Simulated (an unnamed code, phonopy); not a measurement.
# Calculated records

```xyz
2
Lattice="3.451 0.000 0.000 0.000 3.451 0.000 0.000 0.000 3.451" Properties=species:S:1:pos:R:3 pbc="T T T" subject="LiSc (hypothetical, Pm-3m): phonons against volume" method="DFT PBEsol, scalar-relativistic, plane waves, PAW (and 1 further level or step)" program="unnamed code and phonopy 4.10.0" settings_of_one_run="cutoff 420 eV, 12×12×12 k-mesh, Methfessel-Paxton occupations, smearing width 0.2 eV, 4×4×4 q-mesh" cost="17 runs, 29 min in all on 4 threads of Arm Neoverse N1, shared host (the runs of this entry)" notes="The structure was built from a prototype and need not be the compound’s stable phase. The fit leaves out the electrons’ free energy, which adds to C_P and to the expansion of a metal at high temperature." volume_expansion_coefficient_at_300_k="52.16 1e-6/K" isothermal_bulk_modulus_at_300_k="34.86 GPa" c_p_at_300_k="22.72 J/mol-atom/K" grueneisen_parameter_at_300_k="1.025" mean_mode_grueneisen_parameter_at_300_k="0.988"
Sc    1.725    1.725    1.725
Li    0.000    0.000    0.000
```

[Logs are printed without paths, hosts, clocks, repeated set-up lines and the standing remarks that a program may print on its own settings, such as how far it seeks lower states.]

[Hosts, paths, dates, database ids (printed as entryN), source tags and the programs' standing remarks are cut or masked in the printed files.]

[A step with changed settings may run another functional than the one named; its input shows which.]
